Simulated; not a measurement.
# InGa5As6 (zincblende [001] superlattice): the gap up the ladder of methods, part 2 of 2

Wanted: a ladder of band gaps for InGa5As6 (zincblende [001] superlattice), from density functionals to G0W0.

Density functionals, hybrids and G0W0, plane waves, PAW. Known limits of the many-body steps: finite bands, screening cutoff and k mesh; no spin-orbit coupling in G0W0; d shells not analysed; large ε∞ on the G0W0 mesh.

So far. Step 4 (HSE06 on the 4×4×2 mesh): Over mesh and listed points the gap is 1.127 eV, direct, at k = Γ. HSE06 against PBEsol: 1.127 − 0.182 = +0.945 eV. The runs also differ in mesh (6×6×2 and 4×4×2) and occupations, so how much of this comes from the functional alone is not known. The program's warnings for this run: metallic iterate. Step 5 (G0W0@PBEsol, 4×4×2 mesh, 1177 empty bands, screening to …): Over 12 of 18 irreducible mesh points the G0W0 gap is 0.905 eV, direct, at k = Γ.

In doubt: masses and optical values from hybrid runs of this build are listed as unsure (step 6), which bears on the screening that GW takes from such a start.

**6. G0W0@HSE06, 4×4×2 mesh, 547 empty bands, screening to 90 eV, PAW set soft_1 files**

This step: G0W0 on HSE06, plane waves, PAW; PAW set soft_1.

Input file input.yaml:

```yaml
crystal:
  lattice:
    - [4.0514542799, 0.0, 0.0]
    - [0.0, 4.0522658251, 0.0]
    - [0.0, 0.0, 17.1996840665]
  atoms:
    - { symbol: In, position: [0.0, 0.0, 0.0502204666] }
    - { symbol: As, position: [0.5, 0.0, 0.1447624294] }
    - { symbol: Ga, position: [0.5, 0.5, 0.2252626828] }
    - { symbol: As, position: [0.0, 0.5, 0.3065850392] }
    - { symbol: Ga, position: [0.0, 0.0, 0.3877817356] }
    - { symbol: As, position: [0.5, 0.0, 0.4690004033] }
    - { symbol: Ga, position: [0.5, 0.5, 0.5501807665] }
    - { symbol: As, position: [0.0, 0.5, 0.6313782432] }
    - { symbol: Ga, position: [0.0, 0.0, 0.7126023475] }
    - { symbol: As, position: [0.5, 0.0, 0.7938317561] }
    - { symbol: Ga, position: [0.5, 0.5, 0.8751659697] }
    - { symbol: As, position: [0.0, 0.5, 0.9556988446] }
kpoints:
  mp_grid: { grid: [4, 4, 2] }
hamiltonian:
  xc: hse06
  pseudopotentials: { kind: paw, paw: { folder: soft_1 } }
scf:
  occupations: { method: fixed }
gw:
  n_empty_bands: 547
  ecut_chi: 90
  qp_bands: [v4, c4]
  qp_kpoints: band_edges
  screening: { model: contour_deformation }
```

Launch:

```sh
> dft run input.yaml --threads 3 --pin off --max-ram 92160MiB --backend cuda --events-out ev --progress --plain --runs-dir out --devices 1 --max-vram 13GiB
```

Numbers of over 12 decimals in the logs are rounded to 6 here.

What it wrote:

```text
GPUs: using 1 of 1 available (devices: 1).
[...]
GPU FFT provider: cuFFT
GPU libraries: cuBLAS 13.8.2, cuFFT 12.4.0, cuSOLVER 12.3.4
Crystal: 12 atoms, lattice volume = 282.377 Å³
Basis set: ecut = 420 eV, 5545 PW (Γ)
Bands: 101, of which v1, the nominal top of the filled ones, is band 84 counted from 1 (83 counted from 0)
Symmetry: 4 space group operations
[...]
k-points: 18 of 32
[...]
0    87      9.5257    -7.2789    -3.6234   -10.8489  0.7972     9.4723     9.4722  root
     0    88      9.7093    -7.1387    -3.6311   -10.7033  0.7982     9.6429     9.6428  root
[...]
17    85      9.9879    -6.7200    -3.5894   -10.1836  0.8009     9.8623     9.8620  root
    17    86      9.9884    -6.7197    -3.5895   -10.1834  0.8009     9.8628     9.8625  root
    17    87     10.0764    -6.7433    -3.6291   -10.2463  0.8000     9.9505     9.9502  root
    17    88     10.0764    -6.7433    -3.6291   -10.2463  0.8000     9.9505     9.9502  root
[key lines of the parts left out:]
Free energy (F): -53667.398735 eV
Fermi energy:    7.454758 eV
```

Wall time 3.6 min (1 × NVIDIA H100 80GB HBM3 (shared by 6 runs) with 3 threads of AMD EPYC 7R13 (Zen 3), shared host); peak memory 4.6 GiB; 4.9 min of CPU time.

Numbers from this step:

| Item | Value |
| --- | --- |
| bands summed | 631 |
| RPA ε∞ on this mesh (eigenvalues) | 12.48, 15.04, 15.04 |
| plane waves in the screening matrix | 527 |
| G0W0 gap over the corrected points | 1.448 eV |
| k of the valence top | 0, 0, 0 |
| k of the conduction bottom | 0, 0, 0 |
| starting gap on the mesh | 1.127 eV |
| Z at the valence top | 0.7859 |
| Z at the conduction bottom | 0.7996 |
| least direct G0W0 gap over the corrected points | 1.448 eV |

Over 12 of 18 irreducible mesh points the G0W0 gap is 1.448 eV, direct, at k = Γ. The HSE06 gap of this run on the mesh is 1.127 eV. The two states that bound the G0W0 gap lie that far apart at the start, so the correction of the gap is 1.448 − 1.127 = +0.321 eV. G0W0@HSE06 against G0W0@PBEsol with 1261 bands: 1.448 − 0.905 = +0.543 eV. The runs also differ in empty bands (1177 and 547) and screening cutoff (eV) (150.0 and 90), so how much of this comes from the start alone is not known. The program's warnings for this run: metallic iterate.

**7. All levels together**

Each gap is the least one over the points named; times are wall times on shared hosts, not benchmarks. A G0W0 time includes the run's own self-consistent start. Runs with listed points see these and the mesh alone, so an edge that moves elsewhere is missed. Rows marked * are further runs, not shown as steps, whose inputs differ from the G0W0 step on the same start in the columns given; solver thresholds can differ too.

| level | mesh | files, cutoff | bands summed, screening | points | gap (eV) | valence top | conduction bottom | least direct gap (eV) | time |
| --- | --- | --- | --- | --- | --- | --- | --- | --- | --- |
| PBEsol | 6×6×2 | soft_1 PAW, 420 eV | - | mesh and path | 0.182 | Γ | Γ | 0.182 | 23 s |
| PBEsol+SOC | 6×6×2 | soft_1 PAW, 420 eV | - | mesh and listed points | 0.076 | Γ | Γ | 0.076 | 17 s |
| HSE06 | 4×4×2 | soft_1 PAW, 420 eV | - | mesh and listed points | 1.127 | Γ | Γ | 1.127 | 96 s |
| G0W0@PBEsol* | 4×4×2 | soft_1 PAW, 420 eV | 382, 60 eV | 12 of 18 irreducible mesh points | 0.994 | Γ | Γ | 0.994 | 41 s |
| G0W0@PBEsol | 4×4×2 | soft_1 PAW, 420 eV | 1261, 150 eV | 12 of 18 irreducible mesh points | 0.905 | Γ | Γ | 0.905 | 2.5 min |
| G0W0@HSE06 | 4×4×2 | soft_1 PAW, 420 eV | 631, 90 eV | 12 of 18 irreducible mesh points | 1.448 | Γ | Γ | 1.448 | 3.6 min |

**8. What came out**

```json
{
 "PBEsol, over mesh and path": "0.182 eV",
 "PBEsol+SOC, over mesh and listed points": "0.076 eV",
 "HSE06, over mesh and listed points": "1.127 eV",
 "G0W0@PBEsol (1261 bands, 4×4×2), over 12 of 18 irreducible mesh points": "0.905 eV",
 "G0W0@HSE06, over 12 of 18 irreducible mesh points": "1.448 eV",
 "known limits": "finite bands, screening cutoff and k mesh; no spin-orbit coupling in G0W0; d shells not analysed; large ε∞ on the G0W0 mesh"
}
```

What this shows: The rows run from 0.076 eV (PBEsol+SOC) to 1.448 eV (G0W0@HSE06). They differ in mesh, bands and screening cutoff of G0W0 and the points over which the gap was sought as well as in level, so only pairs that share these are like for like. PBEsol+SOC against PBEsol: 0.076 − 0.182 = −0.106 eV, with the same mesh, set of files (read in its fully relativistic form for the spin-orbit run) and cutoff, and both edges at the same k points. The spin-orbit run sees mesh and listed points alone, so its gap is an upper bound: the coupling can move an edge off these points, the more so as this crystal has no centre of inversion, and the change over the zone, its sign included where it is small, is not known. The order of the bands was not checked, so with a gap cut this far they may have crossed. G0W0@PBEsol (1261 bands, 4×4×2) moves the gap of its own start on the mesh by 0.905 − 0.176 = +0.729 eV, between the same two levels. Both edges that PBEsol shows over mesh and path lie at k points where levels were corrected. Levels at other points were not corrected, so a lower G0W0 gap elsewhere in the zone is not ruled out. G0W0@HSE06 moves the gap of its own start on the mesh by 1.448 − 1.127 = +0.321 eV, between the same two levels. Both edges that HSE06 shows over mesh and listed points lie at k points where levels were corrected. Levels at other points were not corrected, so a lower G0W0 gap elsewhere in the zone is not ruled out. What spin-orbit coupling does to the G0W0 levels was not computed, so no sum with the G0W0 gap is formed. For G0W0@PBEsol: from 382 bands and 60 eV to 1261 bands and 150 eV the gap moves by 0.905 − 0.994 = −0.089 eV; bands and screening cutoff rise together, so their parts are not told apart. Two runs can't test a law of convergence, so the limit is not known. The other G0W0 rows are shown at one basis each (631 bands), so their distance from the limit is not known here. For G0W0@HSE06: the program's warnings for this run: metallic iterate. The G0W0 runs are scalar-relativistic. One-shot GW is known to converge slowly in bands for compounds with shallow d shells. The cell holds Ga and In; the filling of the d shell and its place against the gap were not analysed here. The largest eigenvalue of the RPA ε∞ is large: 824 in G0W0@PBEsol (4×4×2, 1261 bands) and 822 in G0W0@PBEsol (4×4×2, 382 bands). A coarse mesh can overstate it where a direct gap is narrow; the runs shown don't test that. No pair of G0W0 runs that differ in the mesh alone is shown (4×4×2 is a supercell whose nearest images lie 16 Å apart), so the error from the mesh is not known here. G0W0 is shown with one set of atomic data (soft_1 PAW), so the error from the files is not known here.

[Paths, hosts, dates, memory and timing lines, banners, echoed tables and standing remarks are left out of the program output.]

[Logs are printed without paths, hosts, clocks, repeated set-up lines and the standing remarks that a program may print on its own settings, such as how far it seeks lower states.]

[Runs of the session that timed out or met a known fault of the program may be left out.]

[Cells called generated may have been cut or substituted from an entry of the Crystallography Open Database or the Materials Project.]

[Hosts, paths, dates, database ids (printed as entryN), source tags and the programs' standing remarks are cut or masked in the printed files.]

[Where an RPA ε∞ is given, it is that of the G0W0 mesh and is not shown converged in it. Names of k-points follow the symmetry that the program found, which can be lower than the space group named. Band edges on a path are those of the sampled points; other points can move an edge, and change direct to indirect where valleys lie close.]

[Hybrid gaps are those of their k-mesh and are not shown converged in it.]
